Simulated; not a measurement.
# SrPdAu in the AlB2 type: electron–phonon coupling and resistivity

Aim: how strongly do electrons couple to phonons in SrPdAu in the AlB2 type, and what resistivity does that give?

Program: an electronic-structure code. Level of theory: DFT PBE, scalar-relativistic, plane waves, PAW. Results are calculated unless marked as measured.

Report form: the programs' logs are mostly left out.

The structure was built from a prototype and need not be the compound's stable phase.

### 1. The starting structure

The structure is hexagonal, space group P-6m2 (No. 187). The conventional cell has a = 4.589 Å, b = 4.589 Å, c = 4.819 Å, α = 90.00°, β = 90.00°, γ = 120.00°. Nearest to Sr lie 6 Au at 3.58 Å and 6 Pd at 3.58 Å. Nearest to Au lie 3 Pd at 2.65 Å and 6 Sr at 3.58 Å. Pd has 3 Au at 2.65 Å and 6 Sr at 3.58 Å nearest. Farther neighbours are not listed.

### 2. Relaxing cell and atoms

The structure is brought to rest under this functional.

Input file input.yaml:

```yaml
crystal:
  lattice:
    - [4.58913, 0.0, 0.0]
    - [-2.29456, 3.9743, 0.0]
    - [0.0, 0.0, 4.81859]
  atoms:
    - { symbol: Sr, position: [0.0, 0.0, 0.0] }
    - { symbol: Au, position: [0.33333333, 0.66666667, 0.5] }
    - { symbol: Pd, position: [0.66666667, 0.33333333, 0.5] }
kpoints:
  mp_grid: { grid: [9, 9, 6] }
hamiltonian:
  xc: pbe
scf:
  occupations: { method: gaussian, width: 0.1 }
output:
  forces: true
  stress: true
  eigenvalues: true
relax:
  adjacent_minimum: "off"
  f_tol: 0.005
  max_steps: 80
  cell: { stress_tol: 0.05 }
```

Run with:

```console
dft run input.yaml --threads 4 --pin off --max-ram 10240MiB --backend cpu --events-out ev --progress --plain --runs-dir out
```

Wall time 25 s (4 threads of Arm Neoverse V2, shared host); peak memory 0.48 GiB; 95 s of CPU time.

Step by step:

```
step  energy less that of the first step (eV)  largest force component (eV/Å)  pressure (GPa)  volume (Å³)
   1                                   0.0000                          0.0000           -3.95        87.88
   2                                  -0.1738                          0.0000           -1.86        82.32
   3                                  -0.2695                          0.0000           -0.30        78.43
   4                                  -0.3151                          0.0000            0.06        76.13
   5                                  -0.3194                          0.0000            0.03        75.37
   6                                  -0.3195                          0.0000           -0.03        75.55
  7*                                  -0.3179                          0.0000           -0.04        75.55
```

Relaxation steps marked * repeat the geometry before them on a plane-wave basis chosen anew for their cell, so energy and pressure can jump there.

Forces are held to the 12 operations that the run works with; a distortion that breaks them can't arise in this run.

```csv
cell as run,before,after,change
a (Å),4.589,4.649,+1.3 %
b (Å),4.589,4.649,+1.3 %
c (Å),4.819,4.037,-16.2 %
volume (Å³/atom),29.29,25.18,-14.0 %
```

Final coordinates:

```xyz
3
Lattice="4.6486 0.0000 0.0000 -2.3243 4.0258 0.0000 0.0000 0.0000 4.0370" Properties=species:S:1:pos:R:3 pbc="T T T"
Sr    0.0000    0.0000    0.0000
Au    0.0000    2.6839    2.0185
Pd    2.3243    1.3419    2.0185
```

Numbers from this step:

```
pressure          : -0.03583 GPa
volume per atom   : 25.18 Å³
metallic on mesh  : yes
gap on the k-mesh : 0 eV
```

The largest force is now zero by symmetry and the largest stress component 0.043 GPa.

### 3. Relaxing cell and atoms

The cell moved far, so the relaxation is started again from the new cell to confirm it.

input.yaml, the sections that differ from step 2:

```yaml
crystal:
  lattice:
    - [4.6486218526, -2.9242e-06, 0.0]
    - [-2.3243083939, 4.0258260791, 0.0]
    - [0.0, 0.0, 4.0369615708]
  atoms:
    - { symbol: Sr, position: [0.0, 0.0, 0.0] }
    - { symbol: Au, position: [0.3333333333, 0.6666666667, 0.5] }
    - { symbol: Pd, position: [0.6666666667, 0.3333333333, 0.5] }
kpoints:
  mp_grid: { grid: [9, 9, 8] }
# hamiltonian, scf, output, relax: as in step 2
```

Elapsed: 17 s, on 4 threads; peak memory 0.49 GiB.

Step by step:

```
step  energy less that of the first step (eV)  largest force component (eV/Å)  pressure (GPa)  volume (Å³)
   1                                   0.0000                          0.0000           -0.04        75.55
   2                                  -0.0010                          0.0000            0.10        75.62
   3                                  -0.0011                          0.0000           -0.06        75.94
   4                                  -0.0011                          0.0000            0.00        75.86
   5                                  -0.0012                          0.0000            0.00        75.86
```

The log counts 1 steps on a newly chosen plane-wave basis, not all of them marked here; energy and pressure can jump at such steps.

```
conventional cell, symmetrised  before  after  change
                         a (Å)   4.649  4.634  -0.3 %
                         b (Å)   4.649  4.634  -0.3 %
                         c (Å)   4.037  4.080  +1.1 %
              volume (Å³/atom)   25.18  25.29  +0.4 %
```

Final coordinates:

```xyz
3
Lattice="4.6337 0.0000 0.0000 -2.3168 4.0129 0.0000 0.0000 0.0000 4.0799" Properties=species:S:1:pos:R:3 pbc="T T T"
Sr    0.0000    0.0000    0.0000
Au    0.0000    2.6752    2.0399
Pd    2.3168    1.3376    2.0399
```

This step gave:

| Item | Value |
| --- | --- |
| pressure | 0.002665 GPa |
| volume per atom | 25.29 Å³ |

The largest force is now zero by symmetry and the largest stress component 0.0048 GPa.

### 4. Tight relaxation

No force is left; the cell is relaxed once more with another smearing and tight thresholds.

Input file input.yaml:

```yaml
crystal:
  lattice:
    - [4.6336564965, -2.9148e-06, 0.0]
    - [-2.316825724, 4.0128656958, 0.0]
    - [0.0, 0.0, 4.0798505658]
  atoms:
    - { symbol: Sr, position: [0.0, 0.0, 0.0] }
    - { symbol: Au, position: [0.3333333333, 0.6666666667, 0.5] }
    - { symbol: Pd, position: [0.6666666667, 0.3333333333, 0.5] }
kpoints:
  mp_grid: { grid: [6, 6, 8] }
hamiltonian:
  xc: pbe
scf:
  occupations: { method: methfessel_paxton, width: 0.2 }
output:
  forces: true
  stress: true
  eigenvalues: true
relax:
  adjacent_minimum: "off"
  f_tol: 0.001
  max_steps: 60
  cell: { stress_tol: 0.01 }
```

It took 12 s on 4 threads; peak memory 0.44 GiB.

Relaxation path:

| step | energy less that of the first step (eV) | largest force component (eV/Å) | pressure (GPa) | volume (Å³) |
| --- | --- | --- | --- | --- |
| 1 | 0.0000 | 0.0000 | 0.03 | 75.86 |
| 2 | -0.0016 | 0.0000 | -0.11 | 75.74 |
| 3 | -0.0020 | 0.0000 | 0.10 | 75.25 |
| 4 | -0.0020 | 0.0000 | -0.01 | 75.42 |
| 5 | -0.0020 | 0.0000 | 0.00 | 75.41 |
| 6 | -0.0019 | 0.0000 | 0.00 | 75.41 |

The log counts 1 steps on a newly chosen plane-wave basis, not all of them marked here; energy and pressure can jump at such steps.

```
conventional cell, symmetrised  before  after  change
                         a (Å)   4.634  4.652  +0.4 %
                         b (Å)   4.634  4.652  +0.4 %
                         c (Å)   4.080  4.024  -1.4 %
              volume (Å³/atom)   25.29  25.14  -0.6 %
```

The relaxed structure:

```
Sr Au Pd
1.0
     4.65196    0.00000    0.00000
    -2.32598    4.02872    0.00000
     0.00000    0.00000    4.02389
Sr Au Pd
1 1 1
Direct
  0.00000 0.00000 0.00000
  0.33333 0.66667 0.50000
  0.66667 0.33333 0.50000
```

This step gave:

| Property | Result |
| --- | --- |
| pressure | 0.001165 GPa |
| volume per atom | 25.14 Å³ |

The largest force is now zero by symmetry and the largest stress component 0.0026 GPa, small enough for phonons.

### 5. Phonons: q 2×2×2, k 4×4×4

Couplings are defined for a stable lattice alone, so phonons come first.

Input file input.yaml:

```yaml
crystal:
  lattice:
    - [4.6519581972, -2.9263e-06, 0.0]
    - [-2.3259765643, 4.0287154392, 0.0]
    - [0.0, 0.0, 4.0238872751]
  atoms:
    - { symbol: Sr, position: [0.0, 0.0, 0.0] }
    - { symbol: Au, position: [0.3333333333, 0.6666666667, 0.5] }
    - { symbol: Pd, position: [0.6666666667, 0.3333333333, 0.5] }
kpoints:
  mp_grid: { grid: [4, 4, 4] }
hamiltonian:
  xc: pbe
scf:
  occupations: { method: methfessel_paxton, width: 0.2 }
output:
  eigenvalues: true
phonons:
  method: dfpt
  qmesh: [2, 2, 2]
  temperatures: { t_max: 1000, t_step: 50 }
  qpath:
    path:
      - [[0.0, 0.0, 0.0], [0.5, 0.0, 0.0], [0.33333333, 0.33333333, 0.0], [0.0, 0.0, 0.0], [0.0, 0.0, 0.5], [0.5, 0.0, 0.5], [0.33333333, 0.33333333, 0.5], [0.0, 0.0, 0.5]]
      - [[0.5, 0.0, 0.5], [0.5, 0.0, 0.0]]
      - [[0.33333333, 0.33333333, 0.5], [0.33333333, 0.33333333, 0.0]]
    npoints: 10
```

It took 42 s on 4 threads; peak memory 0.56 GiB; 2.6 min of CPU time.

This step gave:

- share of imaginary modes in the plain interpolation between solved wavevectors: 0.013
- highest frequency, solved or plainly interpolated: 159.1 cm⁻¹

Solved on the 2×2×2 mesh alone; all other wavevectors are interpolated. The phonon branches at the labelled points (cm⁻¹):

```csv
point,branch 1,branch 2,branch 3,branch 4,branch 5,branch 6,branch 7,branch 8,branch 9
Γ,0,0,0,72,90,90,107,149,149
halfway,24,29,64,66,84,92,105,144,151
M,40,45,55,78,86,102,105,134,152
halfway,42,47,56,79,88,99,105,132,153
K,44,49,58,81,90,97,108,129,154
halfway,28,33,65,70,84,92,104,142,152
Γ,0,0,0,72,90,90,107,149,149
halfway,30,30,42,62,86,86,113,147,147
A,45,45,48,57,81,81,119,146,146
halfway,29,44,47,65,84,91,123,143,148
L,-28,43,45,86,88,97,116,144,150
halfway,-23,37,44,89,92,96,117,135,156
H,-2,21,45,93,94,98,119,127,159
halfway,25,43,44,70,85,92,123,140,151
A,45,45,48,57,81,81,119,146,146
jump to L,-28,43,45,86,88,97,116,144,150
halfway,28,42,50,82,87,101,110,138,151
M,40,45,55,78,86,102,105,134,152
jump to H,-2,21,45,93,94,98,119,127,159
halfway,37,39,44,86,92,104,109,128,156
K,44,49,58,81,90,97,108,129,154
```

Lowest modes at the softest wavevector of the mesh. The modes at q = (0.000, 0.500, 0.500) (shares of kinetic energy by element, %) (negative means imaginary):

```csv
mode,frequency (cm⁻¹),Sr %,Au %,Pd %
1,-28.4,19,34,47
2,42.8,0,66,34
3,45.4,0,55,44
4,86.0,100,0,0
5,88.5,6,83,11
6,96.8,80,11,8
```

Displacements in mode 1 (-28.4 cm⁻¹), the largest set to 1, in the home cell:
```
Sr1  0.00 -0.70  0.00
Au2  0.00  0.00 -0.62
Pd3  0.00  0.00 -1.00
```

Displacements in mode 6 (96.8 cm⁻¹), the largest set to 1, in the home cell:
```
Sr1  0.00  1.00  0.00
Au2  0.00  0.00 -0.25
Pd3  0.00  0.00 -0.29
```

Among the solved wavevectors the lowest mode, translations apart, is -28.4 cm⁻¹, imaginary.

### 6. Lattice stability: q 3×3×2, k 6×6×6

An imaginary mode on so few k-points may come from the sampling, so the phonons are repeated with another q and k mesh.

input.yaml: that of step 5 with these lines changed.

```diff
@@ -10,3 +10,3 @@
 kpoints:
-  mp_grid: { grid: [4, 4, 4] }
+  mp_grid: { grid: [6, 6, 6] }
 hamiltonian:
@@ -19,3 +19,3 @@
   method: dfpt
-  qmesh: [2, 2, 2]
+  qmesh: [3, 3, 2]
   temperatures: { t_max: 1000, t_step: 50 }
```

Run time: 3.2 min. Hardware: 4 threads; peak memory 0.96 GiB; 13 min of CPU time.

This step gave:

| Item | Value |
| --- | --- |
| zero point energy | 0.05034 eV/cell |
| share of imaginary modes in the plain interpolation between solved wavevectors | 0 |
| highest frequency, solved or plainly interpolated | 166.8 cm⁻¹ |
| Debye temperature (second moment) | 185 K |

Solved on the 3×3×2 mesh alone; all other wavevectors are interpolated. Phonon branches along the path, in cm⁻¹:

| point | branch 1 | branch 2 | branch 3 | branch 4 | branch 5 | branch 6 | branch 7 | branch 8 | branch 9 |
| --- | --- | --- | --- | --- | --- | --- | --- | --- | --- |
| Γ | 0 | 0 | 0 | 75 | 92 | 92 | 108 | 156 | 156 |
| halfway | 26 | 30 | 63 | 69 | 86 | 96 | 105 | 152 | 159 |
| M | 42 | 49 | 59 | 78 | 85 | 102 | 109 | 142 | 162 |
| halfway | 38 | 51 | 61 | 76 | 91 | 100 | 110 | 139 | 164 |
| K | 34 | 53 | 63 | 77 | 93 | 97 | 113 | 136 | 166 |
| halfway | 27 | 34 | 68 | 71 | 87 | 96 | 104 | 149 | 161 |
| Γ | 0 | 0 | 0 | 75 | 92 | 92 | 108 | 156 | 156 |
| halfway | 30 | 30 | 45 | 68 | 88 | 88 | 123 | 156 | 156 |
| A | 45 | 45 | 57 | 59 | 82 | 82 | 138 | 156 | 156 |
| halfway | 40 | 44 | 55 | 61 | 85 | 91 | 132 | 151 | 158 |
| L | 13 | 45 | 52 | 88 | 88 | 98 | 118 | 147 | 160 |
| halfway | 20 | 39 | 45 | 91 | 95 | 97 | 120 | 140 | 164 |
| H | 32 | 32 | 35 | 94 | 97 | 103 | 122 | 134 | 167 |
| halfway | 38 | 41 | 51 | 68 | 87 | 92 | 131 | 148 | 160 |
| A | 45 | 45 | 57 | 59 | 82 | 82 | 138 | 156 | 156 |
| jump to L | 13 | 45 | 52 | 88 | 88 | 98 | 118 | 147 | 160 |
| halfway | 39 | 44 | 55 | 83 | 86 | 103 | 112 | 144 | 161 |
| M | 42 | 49 | 59 | 78 | 85 | 102 | 109 | 142 | 162 |
| jump to H | 32 | 32 | 35 | 94 | 97 | 103 | 122 | 134 | 167 |
| halfway | 34 | 43 | 48 | 85 | 95 | 110 | 111 | 135 | 166 |
| K | 34 | 53 | 63 | 77 | 93 | 97 | 113 | 136 | 166 |

Lowest modes at the softest wavevector of the mesh. Modes at q = (0.333, -0.333, 0.500), with each element's share of the kinetic energy:

| mode | frequency (cm⁻¹) | Sr % | Au % | Pd % |
| --- | --- | --- | --- | --- |
| 1 | 29.2 | 20 | 41 | 39 |
| 2 | 43.9 | 0 | 65 | 35 |
| 3 | 53.7 | 0 | 47 | 53 |
| 4 | 72.1 | 7 | 68 | 25 |
| 5 | 86.1 | 100 | 0 | 0 |
| 6 | 94.4 | 80 | 11 | 8 |

Displacements in mode 1 (29.2 cm⁻¹), the largest set to 1, in the home cell (x, y, z of the real part, then of the imaginary part):
```
Sr1 -0.68  0.39  0.00 -0.07  0.04  0.00
Au2  0.00  0.00  0.64  0.00  0.00  0.40
Pd3  0.00  0.00 -0.94  0.00  0.00  0.35
```

Displacements in mode 6 (94.4 cm⁻¹), the largest set to 1, in the home cell (x, y, z of the real part, then of the imaginary part):
```
Sr1  1.00 -0.58  0.00  0.01 -0.01  0.00
Au2  0.00  0.00  0.26  0.00  0.00  0.13
Pd3  0.00  0.00 -0.30  0.00  0.00  0.15
```

Among the solved wavevectors the lowest mode, translations apart, is 29.2 cm⁻¹, so these are real on this k mesh. This mesh lacks the wavevector at which the coarser one was unstable.

### 7. Electron–phonon run: q 3×3×2, k 6×6×6, scattering 8×8×8

Phonons, couplings and the Boltzmann equation in one run.

input.yaml: that of step 6 with these lines changed.

```diff
@@ -27 +27,5 @@
     npoints: 10
+  electrical_resistivity:
+    mesh: [8, 8, 8]
+    temperatures: [20.0, 50.0, 77.0, 100.0, 150.0, 200.0, 300.0, 400.0, 600.0, 800.0]
+  superconductivity: { mesh: [8, 8, 8] }
```

Elapsed: 5.2 min, on 4 threads; peak memory 1.6 GiB; 20 min of CPU time.

This step gave:

```
resistivity at 300 K                 : 17.74 μΩ cm, mean of the axes
coupling constant λ                  : 0.2198
density of states at the Fermi level : 0.5498 states/eV a spin and cell
log mean phonon energy ħω_log        : 6.939 meV
transport coupling constant λ_tr     : 0.1944, 0.1944, 0.3144 (xx, yy, zz)
Drude plasma energy                  : 5.003, 5.003, 3.242 eV (xx, yy, zz)
resistivity times mean free path     : 14.07, 14.07, 43.83 × 10⁻¹⁶ Ω m² (xx, yy, zz)
second-moment phonon energy ħω₂      : 10.16 meV
```

The Eliashberg function α²F has structure finer than the step of the table below, so its rows give means over 0.5 meV, whole bins alone (the curve runs from 0.079 to 20.2 meV). Peaks (meV: height): α²F 4.99: 0.0926, 6.42: 0.0978, 11.81: 0.0631, 16.09: 0.0595, 17.99: 0.0868, 19.89: 0.315; α²F tr 6.42: 0.147, 17.99: 0.0755, 19.89: 0.367.

Eliashberg function α²F against phonon energy; means over each step:

```csv
phonon energy (meV),α²F,α²F tr
0.5,3.7e-6,0
1.0,1.2e-4,6.6e-5
1.5,6.2e-4,3.4e-4
2.0,0.00309,0.00240
2.5,0.0155,0.0151
3.0,0.0357,0.0358
3.5,0.0505,0.0505
4.0,0.0633,0.0625
4.5,0.0799,0.0779
5.0,0.0812,0.0844
5.5,0.0543,0.0604
6.0,0.0688,0.0921
6.5,0.0832,0.125
7.0,0.0601,0.0938
7.5,0.0655,0.101
8.0,0.0377,0.0569
8.5,0.0255,0.0314
9.0,0.0215,0.0223
9.5,0.0298,0.0271
10.0,0.0359,0.0319
10.5,0.0306,0.0314
11.0,0.0461,0.0456
11.5,0.0525,0.0434
12.0,0.0592,0.0499
12.5,0.0403,0.0411
13.0,0.0232,0.0262
13.5,0.0284,0.0286
14.0,0.0194,0.0164
14.5,0.0199,0.0143
15.0,0.0276,0.0178
15.5,0.0301,0.0125
16.0,0.0486,0.0115
16.5,0.0138,0.00212
17.0,0.0148,0.0130
17.5,0.0663,0.0595
18.0,0.0820,0.0719
18.5,0.0666,0.0538
19.0,0.0430,0.0197
19.5,0.122,0.113
```

Resistivity, by row:

| T (K) | ρ_xx (μΩ cm) | ρ_yy | ρ_zz | ρ by Ziman's lowest order, mean | ρ by relaxation times, mean | within 2 % of the coarser mesh |
| --- | --- | --- | --- | --- | --- | --- |
| 20 | 0.1429 | 0.1429 | 0.7565 | 0.4812 | 0.3842 | no |
| 50 | 0.9704 | 0.9704 | 4.51 | 2.357 | 2.227 | no |
| 77 | 1.897 | 1.897 | 7.991 | 4.139 | 4.039 | no |
| 100 | 2.694 | 2.694 | 10.86 | 5.637 | 5.555 | no |
| 150 | 4.372 | 4.372 | 16.94 | 8.83 | 8.761 | no |
| 200 | 5.997 | 5.997 | 22.94 | 11.98 | 11.9 | no |
| 300 | 9.174 | 9.174 | 34.87 | 18.22 | 18.13 | no |
| 400 | 12.32 | 12.32 | 46.81 | 24.45 | 24.33 | no |
| 600 | 18.62 | 18.62 | 70.79 | 37 | 36.8 | no |
| 800 | 24.99 | 24.99 | 94.99 | 49.73 | 49.41 | no |

By its own test the run is not converged in the mesh. λ = 0.220 and 17.7 μΩ cm at 300 K. The run's own test puts 359 % between its two finest meshes on the component of the resistivity at 300 K that moves most, so it is not converged. By the run's own test λ moves by 11 % between its two finest scattering meshes. A coarser mesh gave an imaginary mode at a wavevector that this mesh lacks.

### 8. Electron–phonon run: scattering mesh 12×12×12

The next rung changes the scattering mesh, which samples the Fermi surface.

input.yaml: that of step 7 with these lines changed.

```diff
@@ -28,4 +28,4 @@
   electrical_resistivity:
-    mesh: [8, 8, 8]
+    mesh: [12, 12, 12]
     temperatures: [20.0, 50.0, 77.0, 100.0, 150.0, 200.0, 300.0, 400.0, 600.0, 800.0]
-  superconductivity: { mesh: [8, 8, 8] }
+  superconductivity: { mesh: [12, 12, 12] }
```

It took 12 min on 4 threads; peak memory 6 GiB; 48 min of CPU time.

Numbers from this step:

```yaml
resistivity_at_300_k: 16.92 μΩ cm, mean of the axes
coupling_constant_lambda: 0.2162
density_of_states_at_the_fermi_level: 0.5446 states/eV a spin and cell
log_mean_phonon_energy_omega_log: 6.959 meV
transport_coupling_constant_lambda_tr: 0.1889, 0.1889, 0.3131 (xx, yy, zz)
drude_plasma_energy: 5.087, 5.087, 3.27 eV (xx, yy, zz)
resistivity_times_mean_free_path: 13.85, 13.85, 41.79 × 10⁻¹⁶ Ω m² (xx, yy, zz)
second_moment_phonon_energy_omega: 10.20 meV
```

Resistivity, by row:

```csv
T (K),ρ_xx (μΩ cm),ρ_yy,ρ_zz,"ρ by Ziman's lowest order, mean","ρ by relaxation times, mean",within 2 % of the coarser mesh
20,0.1349,0.1349,0.7194,0.4696,0.3629,no
50,0.9045,0.9045,4.356,2.291,2.124,no
77,1.767,1.767,7.757,4.015,3.865,no
100,2.511,2.511,10.55,5.459,5.318,no
150,4.08,4.08,16.42,8.529,8.378,no
200,5.602,5.602,22.18,11.55,11.37,no
300,8.584,8.584,33.6,17.53,17.29,no
400,11.54,11.54,44.99,23.49,23.18,no
600,17.5,17.5,67.72,35.44,34.98,no
800,23.58,23.58,90.34,47.45,46.85,no
```

By its own test the run is not converged in the mesh. λ = 0.216 and 16.9 μΩ cm at 300 K, against 0.220 and 17.7 in the run with q 3×3×2, k 6×6×6, scattering 8×8×8 (-1.6 % and -4.6 %). The run's own test puts 27 % between its two finest meshes on the component of the resistivity at 300 K that moves most, more than that change. A coarser mesh gave an imaginary mode at a wavevector that this mesh lacks.

[end of part 1 of 2]

[Logs are printed without paths, hosts, clocks, repeated set-up lines and the standing remarks that a program may print on its own settings, such as how far it seeks lower states.]

[Hosts, paths, dates, database ids (printed as entryN), source tags and the programs' standing remarks are cut or masked in the printed files.]
